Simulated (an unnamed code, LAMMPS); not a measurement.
# Aqueous Rb+ and SO4 2-, 1.2 mol of salt per kg of water at 330 K (145 atoms): cheaper and dearer calculations compared, part 2 of 3

Aim: see how far forces, energy, pressure and gap of aqueous Rb+ and SO4 2-, 1.2 mol of salt per kg of water at 330 K (145 atoms) move when the settings change, and what each change costs. A setting counts as converged where the r.m.s. difference of forces stays under 1 % of the r.m.s. force.

unnamed code; Kohn-Sham DFT, PBE+D4, PAW (set soft_2), plane waves.

The cell: 50 O, 1 S, 92 H and 2 Rb. The network of contacts between molecules at the start is that of the classical potential that made the cell. The concentration wasn't checked against solubility and may exceed it. The density was typed from a rule of thumb and may lie off the real one at this temperature. Sampling is at Γ alone, for a cell whose shortest periodic width is 11 Å.

So far. Step 4 (Accuracy high): Forces differ from the reference by 0.013 meV/Å r.m.s., 0.0019 % of their size, well within a tolerance of 1 %. Step 5 (Own harder PAW set (930 eV)): Forces differ from the reference by 12 meV/Å r.m.s., 1.8 % of their size; the pressure by -0.064 GPa and the gap by +0.0063 eV. It took 25 s and 11 cycles; the reference's time can't be set against it, since the two runs asked for unlike analyses.

## (6) Functional RPBE+D4

This functional strengthens the gradient correction of exchange, which tends to weaken binding against PBE. Besides, the parameters of the dispersion term change with the functional.

This step: Kohn-Sham DFT, RPBE+D4, PAW (set soft_2), plane waves (unnamed code).

Contents of input.yaml:

```yaml
crystal:
  lattice:
    - [11.3329, 0.0, 0.0]
    - [0.0, 11.3329, 0.0]
    - [0.0, 0.0, 11.3329]
  atoms:
    [... the 145 atom lines of step 3 ...]
kpoints:
  mp_grid: { grid: [1, 1, 1] }
hamiltonian:
  xc: rpbe
  dispersion: d4
scf:
  occupations: { method: fixed }
output:
  forces: true
  stress: true
  populations: true
  dos:
    method: { smearing: { sigma: 0.1 } }
    de: 0.1
    projected: { site_lists: { H: [H], O: [O], Rb: [Rb], S: [S] } }
  eigenvalues: true
```

On the command line:

```bash
dft run input.yaml --threads 8 --pin off --max-ram 15872MiB --backend cpu --events-out ev --progress --plain --runs-dir out
```

Output:

```text
[...]
Crystal: 145 atoms, lattice volume = 1455.537 Å³
Basis set: ecut = 420 eV, 28425 PW (Γ), exchange–correlation on 160×160×160 points (8 copies of the dense FFT grid, shifted against one another)
Bands: 353, of which v1, the nominal top of the filled ones, is band 208 counted from 1 (207 counted from 0)
Symmetry: 1 space group operations
[...]
k-points: 1
[...]
SCF iter   1: F=—  HF=-37414.138418 eV  |F-HF|=—  |Δ(HF+E_count)|=         —  Δρ=4.78e-3  dr2=2.90e-1  ethr=1.77e-3  ⟨swp⟩=5.0  Hψ=1379  notcnv=0  defer=143
[...]
SCF iter   8: F=—  HF=-37413.960693 eV  |F-HF|=—  |Δ(HF+E_count)|=   1.22e-7  Δρ=3.82e-6  dr2=1.88e-7  ethr=3.47e-10  ⟨swp⟩=2.0  Hψ=423  notcnv=0  defer=139
SCF iter   9: F=-37413.960693 eV  HF=-37413.960693 eV  |F-HF|=2.76e-8  |Δ(HF+E_count)|=   1.03e-8  Δρ=1.88e-6  dr2=3.99e-8  ethr=2.40e-11  ⟨swp⟩=17.0  Hψ=2756  notcnv=0
[...]
SCF 1 converged in 9 iterations: F = -37413.960693 eV  dr2 = 3.99e-8
[...]
SCF converged after 9 iterations
Free energy (F): -37413.960693 eV
[...]
Internal energy: -37413.960693 eV  (E = F + TS)
E sigma→0 (E₀):  -37413.960693 eV
Fermi energy:    -1.087325 eV
[...]
Σ components = -37413.960693   (vs F -37413.960693, Δ=0.00e0)
--- Forces (eV/Å), atoms counted from 1 ---
  atom   1  O     -1.62713055     3.90478028     2.54403395
  atom   2  S      0.60832108     0.37687927     0.59310651
  atom   3  O     -1.49288248    -3.28167088    -3.03114145
  atom   4  O      3.15961852    -0.46118934    -1.58307769
[...]
atom 145  Rb     0.05518155     0.25146555     0.30472217
  max |Σ_I F_I| component: 5.16e-5 eV/Å
--- Stress (GPa, compression-positive) ---
       -0.067184       0.152114       1.029706
        0.152114      -1.201551       0.134483
        1.029706       0.134483      -0.101156
  P = ⅓ Tr σ = -0.4566 GPa (-4.566 kbar)
--- Band table (eV) ---
[...]
--- Löwdin populations: 145 sites ---
  site symbol       q [e]
     0      O      6.7669
     1      S      3.3844
     2      O      6.7494
[...]
144     Rb      8.1331
  spilling = 0.011481 (of n_electrons = 416.000000)
```

Elapsed: 7.4 s, on 8 threads of Intel Xeon Platinum 8488C (Sapphire Rapids), shared host; peak memory 1.9 GiB.

Forces differ from the reference by 65 meV/Å r.m.s., 9.5 % of their size; the pressure by +0.33 GPa and the gap by +0.17 eV. The program warns that the dispersion model switches parameters near this geometry, so part of the change in forces and pressure may be an artefact.

## (7) Functional r2SCAN+D4 (500 eV)

The meta-GGA r2SCAN uses the kinetic energy density as well as the density and its gradient. Besides, the parameters of the dispersion term change with the functional and the cutoff goes from 420 to 500 eV.

This step: Kohn-Sham DFT, r2SCAN+D4, PAW (set soft_2), plane waves (unnamed code).

input.yaml, as its differences from that of step 6:

```diff
@@ -10,3 +10,3 @@
 hamiltonian:
-  xc: rpbe
+  xc: r2scan
   dispersion: d4
@@ -19,3 +19,3 @@
   dos:
-    method: { smearing: { sigma: 0.1 } }
+    method: { smearing: { sigma: 0.08 } }
     de: 0.1
```

Output:

```text
[...]
Crystal: 145 atoms, lattice volume = 1455.537 Å³
Basis set: ecut = 500 eV, 37073 PW (Γ), exchange–correlation on 360×360×360 points (64 copies of the dense FFT grid, shifted against one another)
Bands: 353, of which v1, the nominal top of the filled ones, is band 208 counted from 1 (207 counted from 0)
Symmetry: 1 space group operations
[...]
k-points: 1
[...]
SCF iter   1: F=—  HF=-37375.876259 eV  |F-HF|=—  |Δ(HF+E_count)|=         —  Δρ=6.15e-3  dr2=5.96e-1  dr2_τ=6.73e0  ethr=1.77e-3  ⟨swp⟩=5.0  Hψ=1381  notcnv=0  defer=143
[...]
SCF iter   8: F=—  HF=-37373.929956 eV  |F-HF|=—  |Δ(HF+E_count)|=   7.16e-6  Δρ=8.69e-6  dr2=8.42e-7  dr2_τ=1.09e-7  ethr=6.08e-10  ⟨swp⟩=2.0  Hψ=423  notcnv=0  defer=140
SCF iter   9: F=-37373.929957 eV  HF=-37373.929957 eV  |F-HF|=2.17e-7  |Δ(HF+E_count)|=   4.22e-7  Δρ=1.83e-6  dr2=5.56e-8  dr2_τ=5.35e-9  ethr=2.40e-11  ⟨swp⟩=16.0  Hψ=3095  notcnv=0
SCF 1 converged in 9 iterations: F = -37373.929957 eV  dr2 = 5.56e-8
[...]
SCF converged after 9 iterations
Free energy (F): -37373.929957 eV
[...]
Internal energy: -37373.929957 eV  (E = F + TS)
E sigma→0 (E₀):  -37373.929957 eV
Fermi energy:    -1.688944 eV
[...]
Σ components = -37373.929957   (vs F -37373.929957, Δ=0.00e0)
--- Forces (eV/Å), atoms counted from 1 ---
  atom   1  O     -1.10393362     3.11634929     2.34783075
  atom   2  S      0.56702518     0.47247014     0.50530581
  atom   3  O     -1.09370469    -2.93008583    -2.24084918
  atom   4  O      2.32376374    -0.75293268    -1.37665407
[...]
atom 145  Rb    -0.01180822     0.21476556     0.33489023
  max |Σ_I F_I| component: 1.47e-4 eV/Å
--- Stress (GPa, compression-positive) ---
       -2.417728       0.060056       1.086149
        0.060059      -3.671689       0.096088
        1.086152       0.096091      -2.516948
  P = ⅓ Tr σ = -2.8688 GPa (-28.688 kbar)
--- Band table (eV) ---
[...]
--- Löwdin populations: 145 sites ---
  site symbol       q [e]
     0      O      6.7869
     1      S      3.3369
     2      O      6.7687
[...]
144     Rb      8.1299
  spilling = 0.011148 (of n_electrons = 416.000000)
```

The job ended after 19 s (8 threads; peak memory 4.3 GiB; 2.4 min of CPU time).

Forces differ from the reference by 265 meV/Å r.m.s., 38 % of their size; the pressure by -2.1 GPa and the gap by +0.61 eV. It took 19 s and 9 cycles; the reference's time can't be set against it, since the two runs asked for unlike analyses.

## (8) Cutoff 600 eV

The basis is enlarged, to see how much basis error the reference still holds. It goes from 420 to 600 eV.

This step: Kohn-Sham DFT, PBE+D4, PAW (set soft_2), plane waves (unnamed code).

input.yaml, the sections that differ from step 7:

```yaml
hamiltonian:
  xc: pbe
  dispersion: d4
output:
  forces: true
  stress: true
  populations: intrinsic
  dos:
    method: { smearing: { sigma: 0.15 } }
    de: 0.1
    projected: { site_lists: { H: [H], O: [O], Rb: [Rb], S: [S] } }
  eigenvalues: true
basis:
  ecutwfc: "600 eV"
# crystal, kpoints, scf: as in step 7
```

Output:

```text
[...]
Crystal: 145 atoms, lattice volume = 1455.537 Å³
Basis set: ecut = 600 eV, 48501 PW (Γ), exchange–correlation on 192×192×192 points (8 copies of the dense FFT grid, shifted against one another)
Bands: 353, of which v1, the nominal top of the filled ones, is band 208 counted from 1 (207 counted from 0)
Symmetry: 1 space group operations
[...]
k-points: 1
[...]
SCF iter   1: F=—  HF=-37292.381855 eV  |F-HF|=—  |Δ(HF+E_count)|=         —  Δρ=3.35e-3  dr2=1.91e-1  ethr=1.77e-3  ⟨swp⟩=5.0  Hψ=1381  notcnv=0  defer=143
[...]
SCF iter   8: F=—  HF=-37292.272685 eV  |F-HF|=—  |Δ(HF+E_count)|=   4.58e-7  Δρ=4.55e-6  dr2=2.57e-7  ethr=3.42e-10  ⟨swp⟩=2.0  Hψ=420  notcnv=0  defer=138
SCF iter   9: F=-37292.272685 eV  HF=-37292.272685 eV  |F-HF|=2.28e-8  |Δ(HF+E_count)|=   4.37e-8  Δρ=1.61e-6  dr2=3.25e-8  ethr=2.40e-11  ⟨swp⟩=18.0  Hψ=2780  notcnv=0
[...]
SCF 1 converged in 9 iterations: F = -37292.272685 eV  dr2 = 3.25e-8
[...]
SCF converged after 9 iterations
Free energy (F): -37292.272685 eV
[...]
Internal energy: -37292.272685 eV  (E = F + TS)
E sigma→0 (E₀):  -37292.272685 eV
Fermi energy:    -1.205059 eV
[...]
Σ components = -37292.272685   (vs F -37292.272685, Δ=0.00e0)
--- Forces (eV/Å), atoms counted from 1 ---
  atom   1  O     -1.55239046     3.75021439     2.47164036
  atom   2  S      0.61201830     0.34044209     0.56039673
  atom   3  O     -1.41029199    -3.19455390    -2.88418789
  atom   4  O      3.01398679    -0.49652784    -1.51568936
[...]
atom 145  Rb     0.00328627     0.17574899     0.29737519
  max |Σ_I F_I| component: 5.20e-5 eV/Å
--- Stress (GPa, compression-positive) ---
       -0.489692       0.134297       0.971979
        0.134298      -1.551419       0.108449
        0.971979       0.108449      -0.483099
  P = ⅓ Tr σ = -0.8414 GPa (-8.414 kbar)
--- Band table (eV) ---
[...]
--- intrinsic populations: 145 sites ---
  site symbol       q [e]
     0      O      6.8942
     1      S      3.4348
     2      O      6.8771
[...]
144     Rb      8.1372
  spilling = 0.000000 (of n_electrons = 416.000000)
```

Wall time 10 s (8 threads); peak memory 2.9 GiB.

Forces differ from the reference by 8.4 meV/Å r.m.s., 1.2 % of their size, over a tolerance of 1 %; the energy by -4.7 meV/atom and the pressure by -0.058 GPa. This is the tighter run, so the reference isn't converged in this setting (nor is this run shown to be).

## (9) Cutoff 350 eV

A lower cutoff means fewer plane waves; the question is what that does to the forces. It goes from 420 to 350 eV.

input.yaml, as its differences from that of step 8:

```diff
@@ -17,3 +17,3 @@
   stress: true
-  populations: intrinsic
+  populations: true
   dos:
@@ -24,2 +24,2 @@
 basis:
-  ecutwfc: "600 eV"
+  ecutwfc: "350 eV"
```

Output:

```text
Warning: basis.ecutwfc = 350 eV is below the records' recommended 420 eV, and the density's cutoff is lower with it unless basis.ecutrho_ratio is high enough to keep the records' density cutoff: compare with a run at a higher cutoff
[...]
Crystal: 145 atoms, lattice volume = 1455.537 Å³
Basis set: ecut = 350 eV, 21631 PW (Γ), exchange–correlation on 144×144×144 points (8 copies of the dense FFT grid, shifted against one another)
Bands: 353, of which v1, the nominal top of the filled ones, is band 208 counted from 1 (207 counted from 0)
Symmetry: 1 space group operations
[...]
k-points: 1
[...]
SCF iter   1: F=—  HF=-37286.075680 eV  |F-HF|=—  |Δ(HF+E_count)|=         —  Δρ=5.68e-3  dr2=2.27e-1  ethr=1.77e-3  ⟨swp⟩=4.0  Hψ=1376  notcnv=0  defer=143
[...]
SCF iter   8: F=—  HF=-37285.989999 eV  |F-HF|=—  |Δ(HF+E_count)|=   5.81e-7  Δρ=5.02e-6  dr2=3.05e-7  ethr=3.83e-10  ⟨swp⟩=2.0  Hψ=423  notcnv=0  defer=138
SCF iter   9: F=-37285.989999 eV  HF=-37285.989999 eV  |F-HF|=2.36e-8  |Δ(HF+E_count)|=   4.31e-8  Δρ=1.76e-6  dr2=3.85e-8  ethr=2.40e-11  ⟨swp⟩=18.0  Hψ=2830  notcnv=0
[...]
SCF 1 converged in 9 iterations: F = -37285.989999 eV  dr2 = 3.85e-8
[...]
SCF converged after 9 iterations
Free energy (F): -37285.989999 eV
[...]
Internal energy: -37285.989999 eV  (E = F + TS)
E sigma→0 (E₀):  -37285.989999 eV
Fermi energy:    -1.205300 eV
[...]
Σ components = -37285.989999   (vs F -37285.989999, Δ=0.00e0)
--- Forces (eV/Å), atoms counted from 1 ---
  atom   1  O     -1.58718646     3.75827371     2.47757629
  atom   2  S      0.60646454     0.34052995     0.56214489
  atom   3  O     -1.41915518    -3.18768967    -2.92701237
  atom   4  O      3.04271794    -0.48586988    -1.50589844
[...]
atom 145  Rb     0.00392683     0.17790389     0.29981964
  max |Σ_I F_I| component: 9.10e-5 eV/Å
--- Stress (GPa, compression-positive) ---
       -0.391591       0.141038       0.965395
        0.141038      -1.430789       0.121215
        0.965395       0.121215      -0.400698
  P = ⅓ Tr σ = -0.7410 GPa (-7.410 kbar)
--- Band table (eV) ---
[...]
--- Löwdin populations: 145 sites ---
  site symbol       q [e]
     0      O      6.7653
     1      S      3.3854
     2      O      6.7480
[...]
144     Rb      8.1396
  spilling = 0.011144 (of n_electrons = 416.000000)
```

Run time: 6.1 s. Hardware: 8 threads; peak memory 1.6 GiB; 43 s of CPU time.

The program notes that the cutoff lies under the one recommended for these potentials.

Forces differ from the reference by 11 meV/Å r.m.s., 1.6 % of their size, over a tolerance of 1 %; the energy by +39 meV/atom, the pressure by +0.043 GPa and the gap by -0.0086 eV.

## (10) Support functions low

With localised support functions most steps grow linearly with size, though the diagonalisation grows faster unless the density matrix is cut; this run measures error and cost at this size.

This step: Kohn-Sham DFT, PBE+D4, PAW (set soft_2), localised support functions (low) (unnamed code).

input.yaml, as its differences from that of step 9:

```diff
@@ -14,2 +14,4 @@
   occupations: { method: fixed }
+  eigensolver: { kind: { support_functions: { accuracy: low } } }
+  max_iter: 150
 output:
@@ -23,3 +25 @@
   eigenvalues: true
-basis:
-  ecutwfc: "350 eV"
```

Output:

```text
Warning: scf.eigensolver.kind.support_functions: disabling space-group detection — the functions' gradient is summed over unrotated k-points, so no spatial operation reduces the k-mesh or symmetrises the density; time reversal is kept, so that k and −k are solved as one point where they differ and the mesh holds both, and exact exchange and, on two spinor components, a DFT+U term hold to it where the run has them: [...]
settings of this run that can trade accuracy for cost: scf.eigensolver.kind.support_functions; scf.eigensolver.kind.support_functions.accuracy: low [...]
[...]
Crystal: 145 atoms, lattice volume = 1455.537 Å³
Basis set: ecut = 420 eV, 28425 PW (Γ), exchange–correlation on 180×180×180 points (8 copies of the dense FFT grid, shifted against one another)
Bands: 250, of which v1, the nominal top of the filled ones, is band 208 counted from 1 (207 counted from 0)
Symmetry: 1 space group operations
k-points: 1
[...]
SCF iter   1: F=—  HF=-37287.926023 eV  |F-HF|=—  |Δ(HF+E_count)|=         —  Δρ=9.76e-2  dr2=1.22e2  ethr=1.00e-1
[...]
SCF iter  10: F=—  HF=-37292.423447 eV  |F-HF|=—  |Δ(HF+E_count)|=   3.87e-3  Δρ=8.09e-5  dr2=1.25e-4  ethr=1.18e-7  κ⁻¹=1.7e-5(r=7)
SCF iter  11: F=-37292.426287 eV  HF=-37292.426290 eV  |F-HF|=2.94e-6  |Δ(HF+E_count)|=   2.84e-3  Δρ=2.31e-5  dr2=1.89e-5  ethr=3.02e-8
[...]
SCF 1 converged in 11 iterations: F = -37292.451511 eV  dr2 = 1.89e-5
[...]
output.dos: on the support functions the solved levels are converged up to 7.582 eV from the Fermi level, so that the curves end at 6.766 eV, below the run's highest bands: a larger scf.n_extra_bands or scf.max_iter (beside forces or a stress its default or more) can extend them
SCF converged after 11 iterations
Stability not checked: this state was not tested for a lower state beside it, because the mixer in use, unlike msr1, does not test its closes by its own steps (another_mixer; see scf.mixing.algorithm and scf.lower_state_search)
Free energy (F): -37292.451511 eV
[...]
Internal energy: -37292.451511 eV  (E = F + TS)
E sigma→0 (E₀):  -37292.451511 eV
Fermi energy:    -1.205195 eV
[...]
Σ components = -37292.451511   (vs F -37292.451511, Δ=0.00e0)
--- Forces (eV/Å), atoms counted from 1 ---
  atom   1  O     -1.55298171     3.74886791     2.47143761
  atom   2  S      0.61179458     0.34033549     0.55947834
  atom   3  O     -1.40974079    -3.19278702    -2.88384692
  atom   4  O      3.01336539    -0.49608946    -1.51450638
[...]
atom 145  Rb     0.00364876     0.17542072     0.29676244
  max |Σ_I F_I| component: 4.00e-3 eV/Å
--- Stress (GPa, compression-positive) ---
       -0.512896       0.132249       0.974565
        0.132251      -1.578758       0.107476
        0.974565       0.107476      -0.508022
  P = ⅓ Tr σ = -0.8666 GPa (-8.666 kbar)
--- Band table (eV) ---
[...]
--- Löwdin populations: 145 sites ---
  site symbol       q [e]
     0      O      6.7607
     1      S      3.3900
     2      O      6.7433
[...]
144     Rb      8.1403
  spilling = 0.011342 (of n_electrons = 416.000000)
[...]
```

The job ended after 55 s (8 threads; peak memory 3.5 GiB; 7 min of CPU time).

The program notes that the band table was not solved further than the SCF left it and it switched symmetry off.

Keys that differ from the reference: support_functions.accuracy = "low" and scf.max_iter = 150.

Forces differ from the reference by 13 meV/Å r.m.s., 1.8 % of their size, over a tolerance of 1 %; the energy by -5.9 meV/atom and the pressure by -0.083 GPa. It took 55 s and 11 cycles; the reference's time can't be set against it, since the two runs asked for unlike analyses.

## (11) Support functions high

With localised support functions most steps grow linearly with size, though the diagonalisation grows faster unless the density matrix is cut; this run measures error and cost at this size. Besides, the program derives a nominal cutoff of 631 eV for this run, against the reference's 420.

This step: Kohn-Sham DFT, PBE+D4, PAW (set soft_2), localised support functions (high) (unnamed code).

input.yaml, the sections that differ from step 10:

```yaml
scf:
  occupations: { method: fixed }
  eigensolver: { kind: { support_functions: { accuracy: high } } }
  max_iter: 150
output:
  forces: true
  stress: true
  populations: true
  dos:
    method: { smearing: { sigma: 0.1 } }
    de: 0.1
    projected: { site_lists: { H: [H], O: [O], Rb: [Rb], S: [S] } }
  eigenvalues: true
# crystal, kpoints, hamiltonian: as in step 10
```

Output:

```text
[...]
Warning: basis.ecutwfc = 631 eV, auto-derived: no grid that the accuracy of the support functions lays serves the files at the lower one that their records recommend; a deck with other species or settings can derive another value
[...]
Crystal: 145 atoms, lattice volume = 1455.537 Å³
Basis set: ecut = 631 eV, 52299 PW (Γ), exchange–correlation on 240×240×240 points (8 copies of the dense FFT grid, shifted against one another)
Bands: 250, of which v1, the nominal top of the filled ones, is band 208 counted from 1 (207 counted from 0)
Symmetry: 1 space group operations
k-points: 1
[...]
SCF iter   1: F=—  HF=-37290.273952 eV  |F-HF|=—  |Δ(HF+E_count)|=         —  Δρ=9.82e-2  dr2=1.23e2  ethr=1.00e-1
[...]
SCF iter  17: F=—  HF=-37292.451461 eV  |F-HF|=—  |Δ(HF+E_count)|=   3.74e-4  Δρ=1.89e-6  dr2=6.52e-8  ethr=2.95e-11  κ⁻¹=8.1e-6(r=7)
SCF iter  18: F=-37292.451733 eV  HF=-37292.451733 eV  |F-HF|=4.21e-9  |Δ(HF+E_count)|=   2.72e-4  Δρ=6.14e-7  dr2=7.84e-9  ethr=1.57e-11
[...]
SCF 1 converged in 18 iterations: F = -37292.455017 eV  dr2 = 7.84e-9
[...]
SCF converged after 18 iterations
[...]
Free energy (F): -37292.455017 eV
[...]
Internal energy: -37292.455017 eV  (E = F + TS)
E sigma→0 (E₀):  -37292.455017 eV
Fermi energy:    -1.205302 eV
[...]
Σ components = -37292.455017   (vs F -37292.455017, Δ=0.00e0)
--- Forces (eV/Å), atoms counted from 1 ---
  atom   1  O     -1.55223932     3.74881626     2.47110357
  atom   2  S      0.61138947     0.34078472     0.55993913
  atom   3  O     -1.40982639    -3.19302987    -2.88349601
  atom   4  O      3.01296962    -0.49638858    -1.51451371
[...]
atom 145  Rb     0.00316575     0.17567428     0.29735273
  max |Σ_I F_I| component: 1.34e-3 eV/Å
--- Stress (GPa, compression-positive) ---
       -0.511990       0.132377       0.973808
        0.132377      -1.577015       0.108083
        0.973809       0.108083      -0.506938
  P = ⅓ Tr σ = -0.8653 GPa (-8.653 kbar)
--- Band table (eV) ---
[...]
--- Löwdin populations: 145 sites ---
  site symbol       q [e]
     0      O      6.7607
     1      S      3.3901
     2      O      6.7433
[...]
144     Rb      8.1403
  spilling = 0.011343 (of n_electrons = 416.000000)
[...]
```

Wall time 3.3 min (8 threads); peak memory 10 GiB.

Keys that differ from the reference: support_functions.accuracy = "high" and scf.max_iter = 150.

Forces differ from the reference by 12 meV/Å r.m.s., 1.7 % of their size, over a tolerance of 1 %; the energy by -5.9 meV/atom and the pressure by -0.082 GPa. It took 3.3 min and 18 cycles; the reference's time can't be set against it, since the two runs asked for unlike analyses.

(Continued in part 3 of 3.)

[Logs are printed without paths, hosts, clocks, repeated set-up lines and the standing remarks that a program may print on its own settings, such as how far it seeks lower states.]

[Hosts, paths, dates, database ids (printed as entryN), source tags and the programs' standing remarks are cut or masked in the printed files.]
